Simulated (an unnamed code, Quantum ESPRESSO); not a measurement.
# Nb2CS2 MXene, 1 layer: capacitance across a vacuum gap, part 3 of 5

Aim: potential against charge for Nb2CS2 MXene, 1 layer facing a metal electrode, and the capacitance that follows.

Quantum ESPRESSO 7.5; plane-wave DFT, PBEsol, GBRV ultrasoft pseudopotentials; geometry by the unnamed code with PAW datasets.

So far. Step 3 (Ground state: charge -0.0258 e): Gauss's law asks for a slope of 180.95 q/A = -0.500 eV/Å in the gap; the run gives -0.499. Step 4 (Ground state: charge -0.0129 e): The electrode's potential over the Fermi level goes from 3.542 to 4.584 eV, the far face's from 5.642 to 5.639 eV.

## (5) Ground state

Input file q2.in:

```
&control
  prefix = 'q2'
  outdir = './out'
  pseudo_dir = './pseudo'
  calculation = 'scf'
  tprnfor = .true.
/
&system
  ibrav = 0
  nat = 5
  ntyp = 3
  ecutwfc = 40
  ecutrho = 200
  occupations = 'smearing'
  smearing = 'fd'
  degauss = 0.004
  assume_isolated = 'esm'
  esm_bc = 'bc3'
  tot_charge = 0.0
/
&electrons
  conv_thr = 1e-08
  mixing_beta = 0.4
  electron_maxstep = 120
  mixing_mode = 'local-TF'
  startingpot = 'file'
/
ATOMIC_SPECIES
  S   32.0600  s_pbesol_v1.4.uspp.F.UPF
  Nb  92.9064  nb_pbesol_v1.uspp.F.UPF
  C   12.0110  c_pbesol_v1.2.uspp.F.UPF
CELL_PARAMETERS angstrom
  3.28250599689585 0.00000000000000 0.00000000000000
  -1.64125299844793 2.84273358138657 -0.00000000000000
  0.00000000000000 -0.00000000000000 21.99167183740000
ATOMIC_POSITIONS crystal
  S   0.333333333333 0.666666666667 0.007774564919
  Nb  0.666666666667 0.333333333333 0.082157730555
  C   -0.000000000000 -0.000000000000 0.136415276399
  Nb  0.333333333333 0.666666666667 0.190672822888
  S   0.666666666667 0.333333333333 0.265055988591
K_POINTS automatic
  24 24 1 0 0 0
```

Command:

```console
$ cp -r out/q1.save out/q2.save
$ OMP_NUM_THREADS=1 mpirun -n 4 pw.x -nk 4 -in q2.in > q2.out
```

The log of the run:

```text
[banner, memory and clock lines left out]
Program PWSCF v.7.5 starts
[...]
Message from routine setup:
[...]
number of electrons       =        42.00
     number of Kohn-Sham states=           25
     kinetic-energy cutoff     =      40.0000  Ry
     charge density cutoff     =     200.0000  Ry
[...]
number of k points=    61  Fermi-Dirac smearing, width (Ry)=  0.0040
[...]
Dense  grid:    65971 G-vectors     FFT dimensions: (  27,  27, 192)
[...]
The initial density is read from file :
[...]
negative rho (up, down):  3.230E-03 0.000E+00
     Starting wfcs are   38 randomized atomic wfcs
[...]
negative rho (up, down):  3.021E-03 0.000E+00
[...]
estimated scf accuracy    <       0.05446621 Ry
[...]
negative rho (up, down):  2.794E-03 0.000E+00
[...]
estimated scf accuracy    <       0.03309438 Ry
[...]
negative rho (up, down):  2.687E-03 0.000E+00
[...]
estimated scf accuracy    <       0.00190455 Ry
[...]
negative rho (up, down):  2.635E-03 0.000E+00
[...]
estimated scf accuracy    <       0.00853135 Ry
[...]
negative rho (up, down):  2.633E-03 0.000E+00
[...]
estimated scf accuracy    <       0.00276388 Ry
[...]
negative rho (up, down):  2.704E-03 0.000E+00
[...]
estimated scf accuracy    <       0.00095495 Ry
[...]
negative rho (up, down):  2.663E-03 0.000E+00
[...]
estimated scf accuracy    <       0.00709271 Ry
[...]
negative rho (up, down):  2.590E-03 0.000E+00
[...]
estimated scf accuracy    <       0.00611220 Ry
[...]
negative rho (up, down):  2.526E-03 0.000E+00
[...]
estimated scf accuracy    <       0.00478241 Ry
[...]
negative rho (up, down):  2.440E-03 0.000E+00
[...]
estimated scf accuracy    <       0.00347573 Ry
[...]
negative rho (up, down):  2.452E-03 0.000E+00
[...]
estimated scf accuracy    <       0.00117261 Ry
[...]
negative rho (up, down):  2.416E-03 0.000E+00
[...]
estimated scf accuracy    <       0.00031422 Ry
[...]
negative rho (up, down):  3.245E-03 0.000E+00
[...]
estimated scf accuracy    <       0.00000033 Ry
[...]
negative rho (up, down):  3.246E-03 0.000E+00
[...]
estimated scf accuracy    <       0.00000013 Ry
[...]
negative rho (up, down):  3.245E-03 0.000E+00
[...]
estimated scf accuracy    <       0.00000025 Ry
[...]
negative rho (up, down):  3.255E-03 0.000E+00
[...]
estimated scf accuracy    <       0.00000003 Ry
[...]
negative rho (up, down):  3.260E-03 0.000E+00
[...]
estimated scf accuracy    <       0.00000045 Ry
[...]
negative rho (up, down):  3.264E-03 0.000E+00
[...]
estimated scf accuracy    <       0.00000046 Ry
[...]
negative rho (up, down):  3.263E-03 0.000E+00
[...]
estimated scf accuracy    <       0.00000019 Ry
[...]
negative rho (up, down):  3.266E-03 0.000E+00
[...]
estimated scf accuracy    <       0.00000008 Ry
[...]
negative rho (up, down):  3.269E-03 0.000E+00
[...]
estimated scf accuracy    <       0.00000002 Ry
[...]
negative rho (up, down):  3.262E-03 0.000E+00
[...]
the Fermi energy is    -5.6365 ev
!    total energy              =    -295.70427904 Ry
     estimated scf accuracy    <          5.5E-09 Ry
     smearing contrib. (-TS)   =      -0.00104758 Ry
     internal energy E=F+TS    =    -295.70323146 Ry
[...]
one-electron contribution =  -17468.80445218 Ry
     hartree contribution      =    8725.56446493 Ry
     xc contribution           =     -56.88547537 Ry
     ewald contribution        =    8504.42223115 Ry
     convergence has been achieved in  50 iterations
     negative rho (up, down):  3.262E-03 0.000E+00
[...]
Total force =     0.018481     Total SCF correction =     0.000405
[...]
```

Read from the output:

```
Fermi energy                                                   : -5.636 eV
vacuum line at the lower end of the cell, over the Fermi level : 5.640 eV
slope of the potential above                                   : 1.48e-4 eV/Å
vacuum line at the upper end of the cell, over the Fermi level : 5.637 eV
```

The run needed 50 iterations to bring the estimated error under 1e-08 Ry.

The electrode's potential over the Fermi level goes from 4.584 to 5.637 eV, the far face's from 5.639 to 5.640 eV.

## (6) Ground state: charge 0.0129 e

q3.in is the input of step 5 with these lines changed:

```diff
@@ -1,3 +1,3 @@
 &control
-  prefix = 'q2'
+  prefix = 'q3'
   outdir = './out'
@@ -18,3 +18,3 @@
   esm_bc = 'bc3'
-  tot_charge = 0.0
+  tot_charge = 0.0129
 /
```

Command:

```console
$ cp -r out/q2.save out/q3.save
$ OMP_NUM_THREADS=1 mpirun -n 4 pw.x -nk 4 -in q3.in > q3.out
```

The log of the run:

```text
[banner, memory and clock lines left out]
Program PWSCF v.7.5 starts
[...]
Message from routine setup:
[...]
number of electrons       =        41.99
     number of Kohn-Sham states=           25
     kinetic-energy cutoff     =      40.0000  Ry
     charge density cutoff     =     200.0000  Ry
[...]
number of k points=    61  Fermi-Dirac smearing, width (Ry)=  0.0040
[...]
Dense  grid:    65971 G-vectors     FFT dimensions: (  27,  27, 192)
[...]
The initial density is read from file :
[...]
negative rho (up, down):  3.261E-03 0.000E+00
     Starting wfcs are   38 randomized atomic wfcs
[...]
negative rho (up, down):  3.045E-03 0.000E+00
[...]
estimated scf accuracy    <       0.05425005 Ry
[...]
negative rho (up, down):  2.798E-03 0.000E+00
[...]
estimated scf accuracy    <       0.03293988 Ry
[...]
negative rho (up, down):  2.682E-03 0.000E+00
[...]
estimated scf accuracy    <       0.00184420 Ry
[...]
negative rho (up, down):  2.638E-03 0.000E+00
[...]
estimated scf accuracy    <       0.00836653 Ry
[...]
negative rho (up, down):  2.637E-03 0.000E+00
[...]
estimated scf accuracy    <       0.00274554 Ry
[...]
negative rho (up, down):  2.719E-03 0.000E+00
[...]
estimated scf accuracy    <       0.00024567 Ry
[...]
negative rho (up, down):  2.689E-03 0.000E+00
[...]
estimated scf accuracy    <       0.00795322 Ry
[...]
negative rho (up, down):  2.630E-03 0.000E+00
[...]
estimated scf accuracy    <       0.00730730 Ry
[...]
negative rho (up, down):  2.548E-03 0.000E+00
[...]
estimated scf accuracy    <       0.00622091 Ry
[...]
negative rho (up, down):  2.438E-03 0.000E+00
[...]
estimated scf accuracy    <       0.00448401 Ry
[...]
negative rho (up, down):  2.514E-03 0.000E+00
[...]
estimated scf accuracy    <       0.00071146 Ry
[...]
negative rho (up, down):  2.399E-03 0.000E+00
[...]
estimated scf accuracy    <       0.00174743 Ry
[...]
negative rho (up, down):  2.509E-03 0.000E+00
[...]
estimated scf accuracy    <       0.00127766 Ry
[...]
negative rho (up, down):  2.835E-03 0.000E+00
[...]
estimated scf accuracy    <       0.00081517 Ry
[...]
negative rho (up, down):  2.880E-03 0.000E+00
[...]
estimated scf accuracy    <       0.00011053 Ry
[...]
negative rho (up, down):  2.876E-03 0.000E+00
[...]
estimated scf accuracy    <       0.00001307 Ry
[...]
negative rho (up, down):  2.884E-03 0.000E+00
[...]
estimated scf accuracy    <       0.00004103 Ry
[...]
negative rho (up, down):  2.886E-03 0.000E+00
[...]
estimated scf accuracy    <       0.00004988 Ry
[...]
negative rho (up, down):  2.953E-03 0.000E+00
[...]
estimated scf accuracy    <       0.00007079 Ry
[...]
negative rho (up, down):  2.960E-03 0.000E+00
[...]
estimated scf accuracy    <       0.00075390 Ry
[...]
negative rho (up, down):  2.889E-03 0.000E+00
[...]
estimated scf accuracy    <       0.00072691 Ry
[...]
negative rho (up, down):  2.965E-03 0.000E+00
[...]
estimated scf accuracy    <       0.00034678 Ry
[...]
negative rho (up, down):  2.999E-03 0.000E+00
[...]
estimated scf accuracy    <       0.00072384 Ry
[...]
negative rho (up, down):  3.034E-03 0.000E+00
[...]
estimated scf accuracy    <       0.00122867 Ry
[...]
negative rho (up, down):  2.975E-03 0.000E+00
[...]
estimated scf accuracy    <       0.00309158 Ry
[...]
negative rho (up, down):  2.967E-03 0.000E+00
[...]
estimated scf accuracy    <       0.00027701 Ry
[...]
negative rho (up, down):  3.052E-03 0.000E+00
[...]
estimated scf accuracy    <       0.00034609 Ry
[...]
negative rho (up, down):  3.160E-03 0.000E+00
[...]
estimated scf accuracy    <       0.00029529 Ry
[...]
negative rho (up, down):  3.098E-03 0.000E+00
[...]
estimated scf accuracy    <       0.00006286 Ry
[...]
negative rho (up, down):  3.218E-03 0.000E+00
[...]
estimated scf accuracy    <       0.00002816 Ry
[...]
negative rho (up, down):  3.256E-03 0.000E+00
[...]
estimated scf accuracy    <       0.00002680 Ry
[...]
negative rho (up, down):  3.299E-03 0.000E+00
[...]
estimated scf accuracy    <       0.00001723 Ry
[...]
negative rho (up, down):  3.269E-03 0.000E+00
[...]
estimated scf accuracy    <       0.00000324 Ry
[...]
negative rho (up, down):  3.276E-03 0.000E+00
[...]
estimated scf accuracy    <       0.00000096 Ry
[...]
negative rho (up, down):  3.274E-03 0.000E+00
[...]
estimated scf accuracy    <       0.00000019 Ry
[...]
negative rho (up, down):  3.284E-03 0.000E+00
[...]
estimated scf accuracy    <       0.00000020 Ry
[...]
negative rho (up, down):  3.293E-03 0.000E+00
[...]
estimated scf accuracy    <       0.00000004 Ry
[...]
negative rho (up, down):  3.295E-03 0.000E+00
[...]
estimated scf accuracy    <       0.00000023 Ry
[...]
negative rho (up, down):  3.291E-03 0.000E+00
[...]
the Fermi energy is    -6.6945 ev
!    total energy              =    -295.69841755 Ry
     estimated scf accuracy    <          9.4E-09 Ry
     smearing contrib. (-TS)   =      -0.00101309 Ry
     internal energy E=F+TS    =    -295.69740445 Ry
[...]
one-electron contribution =  -17465.56475145 Ry
     hartree contribution      =    8722.32256258 Ry
     xc contribution           =     -56.87744673 Ry
     ewald contribution        =    8504.42223115 Ry
     convergence has been achieved in  39 iterations
     negative rho (up, down):  3.291E-03 0.000E+00
[...]
Total force =     0.018332     Total SCF correction =     0.000491
[...]
```

This step gave:

```
Fermi energy                                                   : -6.694 eV
vacuum line at the lower end of the cell, over the Fermi level : 5.639 eV
slope of the potential above                                   : 0.2496 eV/Å
vacuum line at the upper end of the cell, over the Fermi level : 6.694 eV
```

The electrode's potential over the Fermi level goes from 5.637 to 6.694 eV, the far face's from 5.640 to 5.639 eV.

## (7) SCF with pw.x: charge 0.0258 e

q4.in is the input of step 6 with these lines changed:

```diff
@@ -1,3 +1,3 @@
 &control
-  prefix = 'q3'
+  prefix = 'q4'
   outdir = './out'
@@ -18,3 +18,3 @@
   esm_bc = 'bc3'
-  tot_charge = 0.0129
+  tot_charge = 0.0258
 /
```

Command:

```console
$ cp -r out/q3.save out/q4.save
$ OMP_NUM_THREADS=1 mpirun -n 4 pw.x -nk 4 -in q4.in > q4.out
```

The log of the run:

```text
[banner, memory and clock lines left out]
Program PWSCF v.7.5 starts
[...]
Message from routine setup:
[...]
number of electrons       =        41.97
     number of Kohn-Sham states=           25
     kinetic-energy cutoff     =      40.0000  Ry
     charge density cutoff     =     200.0000  Ry
[...]
number of k points=    61  Fermi-Dirac smearing, width (Ry)=  0.0040
[...]
Dense  grid:    65971 G-vectors     FFT dimensions: (  27,  27, 192)
[...]
The initial density is read from file :
[...]
negative rho (up, down):  3.290E-03 0.000E+00
     Starting wfcs are   38 randomized atomic wfcs
[...]
negative rho (up, down):  3.068E-03 0.000E+00
[...]
estimated scf accuracy    <       0.05411159 Ry
[...]
negative rho (up, down):  2.811E-03 0.000E+00
[...]
estimated scf accuracy    <       0.03282261 Ry
[...]
negative rho (up, down):  2.699E-03 0.000E+00
[...]
estimated scf accuracy    <       0.00181593 Ry
[...]
negative rho (up, down):  2.656E-03 0.000E+00
[...]
estimated scf accuracy    <       0.00844260 Ry
[...]
negative rho (up, down):  2.656E-03 0.000E+00
[...]
estimated scf accuracy    <       0.00277846 Ry
[...]
negative rho (up, down):  2.757E-03 0.000E+00
[...]
estimated scf accuracy    <       0.00019010 Ry
[...]
negative rho (up, down):  2.729E-03 0.000E+00
[...]
estimated scf accuracy    <       0.00854020 Ry
[...]
negative rho (up, down):  2.683E-03 0.000E+00
[...]
estimated scf accuracy    <       0.00788434 Ry
[...]
negative rho (up, down):  2.596E-03 0.000E+00
[...]
estimated scf accuracy    <       0.00697130 Ry
[...]
negative rho (up, down):  2.478E-03 0.000E+00
[...]
estimated scf accuracy    <       0.00493931 Ry
[...]
negative rho (up, down):  2.574E-03 0.000E+00
[...]
estimated scf accuracy    <       0.00089958 Ry
[...]
negative rho (up, down):  2.482E-03 0.000E+00
[...]
estimated scf accuracy    <       0.00249939 Ry
[...]
negative rho (up, down):  2.569E-03 0.000E+00
[...]
estimated scf accuracy    <       0.00045394 Ry
[...]
negative rho (up, down):  2.908E-03 0.000E+00
[...]
estimated scf accuracy    <       0.00033222 Ry
[...]
negative rho (up, down):  2.948E-03 0.000E+00
[...]
estimated scf accuracy    <       0.00001271 Ry
[...]
negative rho (up, down):  2.954E-03 0.000E+00
[...]
estimated scf accuracy    <       0.00004238 Ry
[...]
negative rho (up, down):  2.924E-03 0.000E+00
[...]
estimated scf accuracy    <       0.00004174 Ry
[...]
negative rho (up, down):  3.015E-03 0.000E+00
[...]
estimated scf accuracy    <       0.00002799 Ry
[...]
negative rho (up, down):  3.043E-03 0.000E+00
[...]
estimated scf accuracy    <       0.00007785 Ry
[...]
negative rho (up, down):  3.000E-03 0.000E+00
[...]
estimated scf accuracy    <       0.00006998 Ry
[...]
negative rho (up, down):  3.139E-03 0.000E+00
[...]
estimated scf accuracy    <       0.00008420 Ry
[...]
negative rho (up, down):  3.174E-03 0.000E+00
[...]
estimated scf accuracy    <       0.00000846 Ry
[...]
negative rho (up, down):  3.161E-03 0.000E+00
[...]
estimated scf accuracy    <       0.00011884 Ry
[...]
negative rho (up, down):  3.183E-03 0.000E+00
[...]
estimated scf accuracy    <       0.00006032 Ry
[...]
negative rho (up, down):  3.245E-03 0.000E+00
[...]
estimated scf accuracy    <       0.00005645 Ry
[...]
negative rho (up, down):  3.268E-03 0.000E+00
[...]
estimated scf accuracy    <       0.00000527 Ry
[...]
negative rho (up, down):  3.305E-03 0.000E+00
[...]
estimated scf accuracy    <       0.00000057 Ry
[...]
negative rho (up, down):  3.301E-03 0.000E+00
[...]
estimated scf accuracy    <       0.00000105 Ry
[...]
negative rho (up, down):  3.300E-03 0.000E+00
[...]
estimated scf accuracy    <       0.00000011 Ry
[...]
negative rho (up, down):  3.315E-03 0.000E+00
[...]
estimated scf accuracy    <       0.00000007 Ry
[...]
negative rho (up, down):  3.317E-03 0.000E+00
[...]
the Fermi energy is    -7.7618 ev
!    total energy              =    -295.69155491 Ry
     estimated scf accuracy    <          1.9E-09 Ry
     smearing contrib. (-TS)   =      -0.00097734 Ry
     internal energy E=F+TS    =    -295.69057757 Ry
[...]
one-electron contribution =  -17462.29648142 Ry
     hartree contribution      =    8719.05299047 Ry
     xc contribution           =     -56.86931777 Ry
     ewald contribution        =    8504.42223115 Ry
     convergence has been achieved in  31 iterations
     negative rho (up, down):  3.317E-03 0.000E+00
[...]
Total force =     0.018028     Total SCF correction =     0.000135
[...]
```

Read from the output:

| Item | Value |
| --- | --- |
| Fermi energy | -7.762 eV |
| vacuum line at the lower end of the cell, over the Fermi level | 5.636 eV |
| slope of the potential above | 0.4990 eV/Å |
| vacuum line at the upper end of the cell, over the Fermi level | 7.761 eV |

The electrode's potential over the Fermi level goes from 6.694 to 7.761 eV, the far face's from 5.639 to 5.636 eV.

(Continued in part 4 of 5.)

[Logs are printed without paths, hosts, clocks, repeated set-up lines and the standing remarks that a program may print on its own settings, such as how far it seeks lower states.]

[Hosts, paths, dates, database ids (printed as entryN), source tags and the programs' standing remarks are cut or masked in the printed files.]

[Maps of the electrostatic potential energy from the unnamed code leave out the sawtooth potential of an applied field or a dipole correction, so their vacuum need not be flat; planar profiles and work functions include it.]
